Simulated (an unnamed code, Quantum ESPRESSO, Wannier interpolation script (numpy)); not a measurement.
# Berry curvature and Hall response of 1 ML Fe on Ir(001), 1 substrate layers, part 2 of 3

How large a transverse current does the Berry curvature of 1 ML Fe on Ir(001), 1 substrate layers drive, and how does it follow the filling?

unnamed code; PBE, plane waves, spinors with spin–orbit coupling; Wannier interpolation.

So far. Step 2 (SCF on spinors): The run ends ferromagnetic, in the typed pattern.

**4. Berry-phase sums**

Level of this step: Wannier interpolation of PBE plane-wave DFT on spinors with spin-orbit coupling, norm-conserving fully relativistic potentials; rigid bands, intrinsic parts; majority spin along the axis (Wannier interpolation script (numpy)).

Now the model is summed over the zone. Several meshes show the convergence; the finer ones use the symmetry of the state to skip equivalent points.

A script picks the subspace from the projections, lowers the spread by a short descent, and takes spin and orbital operators from the orthonormalised projections. Pairs of states closer than 0.02 eV are damped in the spin and orbital sums (the key broadening serves the optics alone). Meshes are rounded to multiples of the Wannier mesh, and the results are averaged over the point group, which imposes its zeros and equalities. The tops of the windows are set anew from the energies on the Wannier mesh. The cell holds 15.8 Å along the normal, vacuum included. Logs give S/cm of that cell; tables and results give the sheet's conductance, and components with a current or field along the normal have no meaning. The axis is that of the majority spin, which the programs print as a positive magnetization.

berry.in reads:

```
seed = w
model = projections
fermi_energy = 1.35181
temperature = 200
threads = 2
electrons = 17
moments = 0.000 -0.000 0.200  -0.000 -0.000 2.850
meshes = 60 60 1  130 130 1  195 195 1
reduce_mesh = true
outer_window = -6.59 39.17
frozen_window = -6.59 4.35
subspace_iterations = 15
spread_steps = 150
start = atomic
broadening = 0.1
plane = -0.5 -0.5 -0.0  1 0 0  0 1 0
plane_points = 61
node_window = 0.2
node_mesh = 14
tight_binding_limit = true
bands_file = bands.tsv
path = 0 0 0  0 0.5 0  0.5 0.5 0  0 0 0
check_window = 1.5
```

The run is started by

```bash
$ python berry.py berry.in
```

The log of the run:

```text
Wannier interpolation of Berry-phase quantities

 bands 163, functions 36, k-points 25 (5 5 1), neighbours 6
 states in the outer window: 132 to 146; frozen: 22 to 26
 subspace: Omega_I = 28.9825 A^2 after 15 iterations; least singular value of the projections 8.95e-02; spread descent 57 steps; share on the trial orbitals 0.9641
 total spread 40.0152 A^2
   n      centre (A)                     spread (A^2)
   1    0.0000    0.0000    7.6631     1.2856
   2    0.0000    0.0000    7.6735     1.2927
   3    0.0000    0.0000    5.8174     1.2553
   4    0.0000    0.0000    5.8202     1.2661
   5    0.0000    0.0000    6.5540     1.5740
   6    0.0000    0.0000    6.5609     1.5839
[...]
sums are averaged over 8 operations of the point group (4 with time reversal)
 Fermi level of the model for 17 electrons at 200 K: 1.3545 eV (+3 meV from the typed one)

 bands on the path within 1.5 eV of the Fermi level: miss against the run's own, r.m.s. 10.9 meV, largest 53 meV (828 levels)
 model ready after 15 s

 anomalous Hall conductivity at the Fermi level (S/cm)
   mesh            T = 0: yz          zx          xy    |  T: yz          zx          xy       seconds   points summed
   60   60    1          0.0         0.0      -341.0  |         0.0         0.0      -250.3      10.4      3600
  130  130    1          0.0         0.0      -493.2  |         0.0         0.0      -218.8       7.2      2625
  195  195    1          0.0         0.0      -121.0  |         0.0         0.0      -198.7      14.2      5250
 mesh 60 60 1: spin Hall z:xy x:yz y:zx     340.8      -2.0     -55.0; orbital     517.8    -240.5     551.1; Nernst   0.000   0.000   1.370
 mesh 130 130 1: spin Hall z:xy x:yz y:zx     350.7      -1.8     -56.8; orbital     547.6    -240.1     600.6; Nernst   0.000   0.000   1.611
 mesh 195 195 1: spin Hall z:xy x:yz y:zx     346.1      -1.8     -58.0; orbital     540.8    -240.3     586.4; Nernst   0.000   0.000   1.671
 without the off-diagonal position elements, mesh 130 130 1, at T:         0.0         0.0      -214.0
 largest part removed by the averaging on the shifted mesh 60 60 1 (noise of model and mesh): ahc 3, shc 7, ohc 61

 at the Fermi level, T = 200 K: states below 17.000, density of states 3.410 /eV a cell
 anomalous Nernst conductivity yz zx xy (A/(m K)):     0.000     0.000     1.671
 plasma energies xx yy zz (eV):    3.368    3.368    0.000
 spin moment of the model (muB):    0.000    0.000    3.247
 orbital moment about the atoms (muB):   0.0000   0.0000   0.0237
 spin Hall conductivity ((hbar/e) S/cm); rows current, columns field
   x         0.0        0.0        0.0
             0.0        0.0       -1.8
             0.0       58.0        0.0
   y         0.0        0.0        1.8
             0.0        0.0        0.0
           -58.0        0.0        0.0
   z         0.0      346.1        0.0
          -346.1        0.0        0.0
             0.0        0.0        0.0
 orbital (atom-centred) Hall conductivity ((hbar/e) S/cm); rows current, columns field
   x         0.0        0.0        0.0
             0.0        0.0     -240.3
             0.0     -586.4        0.0
   y         0.0        0.0      240.3
             0.0        0.0        0.0
           586.4        0.0        0.0
   z         0.0      540.8        0.0
          -540.8        0.0        0.0
             0.0        0.0        0.0
 Berry curvature dipole D_ab:   0.0000  -0.0133   0.0000   0.0133   0.0000   0.0000   0.0000   0.0000   0.0000

[...]
curvature map on 61 x 61 points: largest |Omega| x y z (A^2)       27.8       27.8      842.8

 touching points of neighbouring bands within 0.2 eV: 0 found (1 s; the search isn't exhaustive)
    k (fractional)              lower band  E-EF (eV)  Chern number

 done after 58 s
```

The job ended after 59 s (2 threads of Arm Neoverse N1, shared host; peak memory 0.35 GiB).

The model follows the run's bands within 1.5 eV of the Fermi energy to 11 meV r.m.s. and 53 meV at worst, inside the 50 and 400 meV that were set as limits.

Wannier model against the run's bands. Electronic bands along the path, in eV, zero at the Fermi level of the self-consistent run; # counts the bands kept:

| point | #14 | #15 | #16 | #17 | #18 | #19 | #20 | #21 |
| --- | --- | --- | --- | --- | --- | --- | --- | --- |
| Γ | -1.06 | -0.91 | -0.73 | -0.15 | 0.08 | 0.35 | 0.89 | 0.89 |
| 0.47 of the way | -0.87 | -0.63 | -0.56 | -0.29 | -0.10 | 0.11 | 0.24 | 0.55 |
| X | -0.83 | -0.43 | -0.39 | -0.34 | 0.32 | 0.52 | 1.36 | 1.60 |
| 0.53 of the way | -1.19 | -0.65 | 0.18 | 0.36 | 0.60 | 1.09 | 1.27 | 2.81 |
| M | 0.43 | 0.47 | 1.05 | 1.35 | 1.82 | 2.48 | 2.64 | 3.77 |
| 0.47 of the way | -1.31 | -1.16 | -0.83 | -0.61 | -0.08 | 0.06 | 0.85 | 1.08 |
| Γ | -1.06 | -0.91 | -0.73 | -0.15 | 0.08 | 0.35 | 0.89 | 0.89 |

The same for DFT:

| point | #14 | #15 | #16 | #17 | #18 | #19 | #20 | #21 |
| --- | --- | --- | --- | --- | --- | --- | --- | --- |
| Γ | -1.06 | -0.91 | -0.73 | -0.15 | 0.08 | 0.35 | 0.89 | 0.89 |
| X | -0.83 | -0.43 | -0.37 | -0.36 | 0.33 | 0.56 | 1.36 | 1.60 |
| M | 0.40 | 0.44 | 1.06 | 1.35 | 1.83 | 2.47 | 2.64 | 3.63 |
| Γ | -1.06 | -0.91 | -0.73 | -0.15 | 0.08 | 0.35 | 0.89 | 0.89 |

On the meshes from coarse to fine the Hall conductance at 200 K reads -1.019, -0.891 and -0.809 e²/h. The last step changes it by about 10 %, so the sum is not converged.

On the meshes from coarse to fine the spin Hall component z:xy at 200 K reads 1.388, 1.428 and 1.410 (hbar/e) e²/h. The last step changes it by about 1 %, so at the Fermi energy the sum has settled for this model.

T = 200 K, mesh [195, 195, 1]. Anomalous Hall conductivity, xy against shift of the Fermi energy, zero at the neutral filling:

shift of the Fermi energy (eV), anomalous Hall conductivity, xy (e²/h) and a bar from the least value:
```
    -1.50       3.29 ###########################
    -1.40       4.13 ##############################
    -1.30       4.00 ##############################
    -1.20       3.63 ############################
    -1.10       1.89 #######################
    -1.00       2.21 ########################
    -0.90       2.03 #######################
    -0.80      -2.00 ##########
    -0.65      -4.39 ##
    -0.55      -4.91 
    -0.45      -3.33 #####
    -0.35       0.23 #################
    -0.25      -1.55 ###########
    -0.15      -1.62 ###########
    -0.05      -0.56 ##############
     0.00      -0.81 ##############
     0.05      -1.11 #############
     0.15      -2.41 ########
     0.25      -4.07 ###
     0.35      -4.11 ###
     0.45      -1.73 ###########
     0.55      -0.41 ###############
     0.65      -0.64 ##############
     0.80       0.12 #################
     0.90       1.75 ######################
     1.00       2.93 ##########################
     1.10       1.01 ####################
     1.20       0.48 ##################
     1.30       0.92 ###################
     1.40       2.14 #######################
     1.50       2.11 #######################
```

T = 200 K, mesh [195, 195, 1]. Table of spin Hall conductivity, z:xy by shift of the Fermi energy, zero at the neutral filling:

shift of the Fermi energy (eV), spin Hall conductivity, z:xy ((hbar/e) e²/h) and a bar from the least value:
```
    -1.50      -0.10 #######
    -1.40      -0.21 ######
    -1.35      -0.21 ######
    -1.25       0.01 #########
    -1.20      -0.21 ######
    -1.10      -0.42 ####
    -1.00      -0.32 #####
    -0.95      -0.40 ####
    -0.85      -0.42 ####
    -0.75       0.56 ###############
    -0.70       0.80 ##################
    -0.60       1.49 #########################
    -0.55       1.36 ########################
    -0.45       1.89 ##############################
    -0.35       0.99 ####################
    -0.30       0.27 ############
    -0.20       0.28 ############
    -0.10       0.91 ###################
    -0.05       1.31 ########################
     0.00       1.41 #########################
     0.05       1.08 #####################
     0.10       0.81 ##################
     0.20      -0.09 ########
     0.30       0.58 ###############
     0.35       0.46 ##############
     0.45       0.05 #########
     0.55      -0.04 ########
     0.60      -0.13 #######
     0.70      -0.15 #######
     0.75      -0.10 ########
     0.85      -0.32 #####
     0.95      -0.07 ########
     1.00      -0.32 #####
     1.10      -0.43 ####
     1.20      -0.76 
     1.25      -0.56 ##
     1.35       0.01 #########
     1.40       0.31 ############
     1.50       1.02 ####################
```

Sign(Ω) log10(1 + |Ω|/Å²), Ω along z of the filled states over k along [1.0, 0.0, 0.0] and k along [0.0, 1.0, 0.0].

Ten even steps from '_' (-1.63) to '@' (1.46), each cell a mean:
```
++++++++==++++++++++++--..**####**..::======++++++++++++++++
++++++++****++==--====::==**%%%%**--::------==++****++++++++
++++**%%@@**++--==++**##%%########%%**++++==--++##@@@@**++++
++++##@@%%%%**##@@@@####**++++++++**%%##@@@@##**%%%%@@##**++
++++**++##++**####==========++++==========####****##++**++++
++++----**%%##++======--::--@@@@--::--====++++##%%**----++++
++==--++%%%%++======--::::--++++--::::--======++%%%%++--==++
++====**@@++======--....::--------::....--======++@@**====++
::::==##%%++==--::....____++####==____....::--==++%%##==::::
==--**%%**++==::::::::::++**####**++::::--::::====**%%**--==
##%%%%##++==**%%++----**##%%@@@@%%####==--**%%**==++##%%%%##
##%%%%##++==**%%**----**##%%@@@@%%####==--**%%++==++##%%%%##
----**%%**++==::::::::..++########++::::--::::--==**%%**----
::..--##%%++==--::....____++####++____....::--==++%%##--..::
====--++@@++======--....::--------::....--======++@@++--====
==--::++%%%%++======--::::--++++--::::--======++%%%%==::--==
++++----**%%##++======--::--@@@@--::--====++++**%%##----++++
++++****##****####==========++++==========**##****##****++++
++**##@@%%%%**##@@@@####**++++++++**####@@@@##**%%%%@@##**++
++++**@@@@**++--==++**##%%########%%**++++==--++##@@@@**++++
++++++++****++==----==::==**%%%%**--..------==++**##++++++++
++++++++++++++++++++++--::**####**..::======++++++++++++++++
```
Columns: k along [1.0, 0.0, 0.0] from -0.5 to 0.5; rows upwards: k along [0.0, 1.0, 0.0] from -0.5 to 0.5.

**5. The same on the program's own minimised functions**

The Hall conductivity doesn't hang on the choice of functions if both span the same states, so a second set is a check.

berry.in reads:

```
seed = w
model = tb_file
fermi_energy = 1.35181
temperature = 200
threads = 2
electrons = 17
moments = 0.000 -0.000 0.200  -0.000 -0.000 2.850
meshes = 60 60 1  130 130 1
all_quantities = false
reduce_mesh = true
bands_file = bands.tsv
path = 0 0 0  0 0.5 0  0.5 0.5 0  0 0 0
check_window = 1.5
```

The run is started by

```bash
$ python berry.py berry.in
```

The log of the run:

```text
Wannier interpolation of Berry-phase quantities

 model read from w_tb: 36 functions, 49 lattice vectors, mesh 5 5 1
 total spread 33.4431 A^2
   n      centre (A)                     spread (A^2)
   1    0.0041   -0.0070    7.4705     1.0721
   2    0.3908   -0.3923    7.5818     1.1685
   3    0.1642    0.1763    5.8252     1.3214
   4   -0.1858   -0.1605    5.8290     1.3200
   5   -0.5933   -0.3924    6.7359     1.2598
   6    0.6093   -0.1765    6.7178     1.2634
[...]
sums are averaged over 8 operations of the point group (4 with time reversal)
 Fermi level of the model for 17 electrons at 200 K: 1.3552 eV (+3 meV from the typed one)

 bands on the path within 1.5 eV of the Fermi level: miss against the run's own, r.m.s. 10.2 meV, largest 58 meV (830 levels)
 model ready after 1 s

 anomalous Hall conductivity at the Fermi level (S/cm)
   mesh            T = 0: yz          zx          xy    |  T: yz          zx          xy       seconds   points summed
   60   60    1          0.0         0.0      -953.7  |         0.0         0.0      -391.7       4.3      3600
  130  130    1          0.0         0.0      -324.2  |         0.0         0.0      -172.4       3.1      2625
 largest part removed by the averaging on the shifted mesh 60 60 1 (noise of model and mesh): ahc 1

 at the Fermi level, T = 200 K: states below 16.998, density of states 3.424 /eV a cell
 anomalous Nernst conductivity yz zx xy (A/(m K)):     0.000     0.000     0.908

[...]
done after 9 s
```

Run time: 9.4 s. Hardware: 2 threads; peak memory 0.12 GiB; 17 s of CPU time.

Read from the output:

| Property | Result |
| --- | --- |
| miss along the path near the Fermi energy, r.m.s. | 0.01018 eV |
| total spread | 33.44 Å² |

On the same mesh the Hall value goes from -0.891 to -0.702 e²/h, a change of 21 %, on a mesh that isn't converged, so noise and choice aren't told apart. The Nernst value goes from 2.5 to 1.4 nA/K.

(Part 2 of 3 ends here.)

[Logs and program files are shortened in this print: banners, set-up blocks, solver, clock and traceback lines can be left out without a mark of their own.]

[Logs are printed without paths, hosts, clocks, repeated set-up lines and the standing remarks that a program may print on its own settings, such as how far it seeks lower states.]

[Hosts, paths, dates, database ids (printed as entryN), source tags and the programs' standing remarks are cut or masked in the printed files.]

[Where a cell is said to come from a database of computed structures, the database is the Materials Project.]

[Lattice constants of own cells that a recipe calls measured were typed without a cited source.]

[This study's Quantum ESPRESSO runs used version 7.5.]
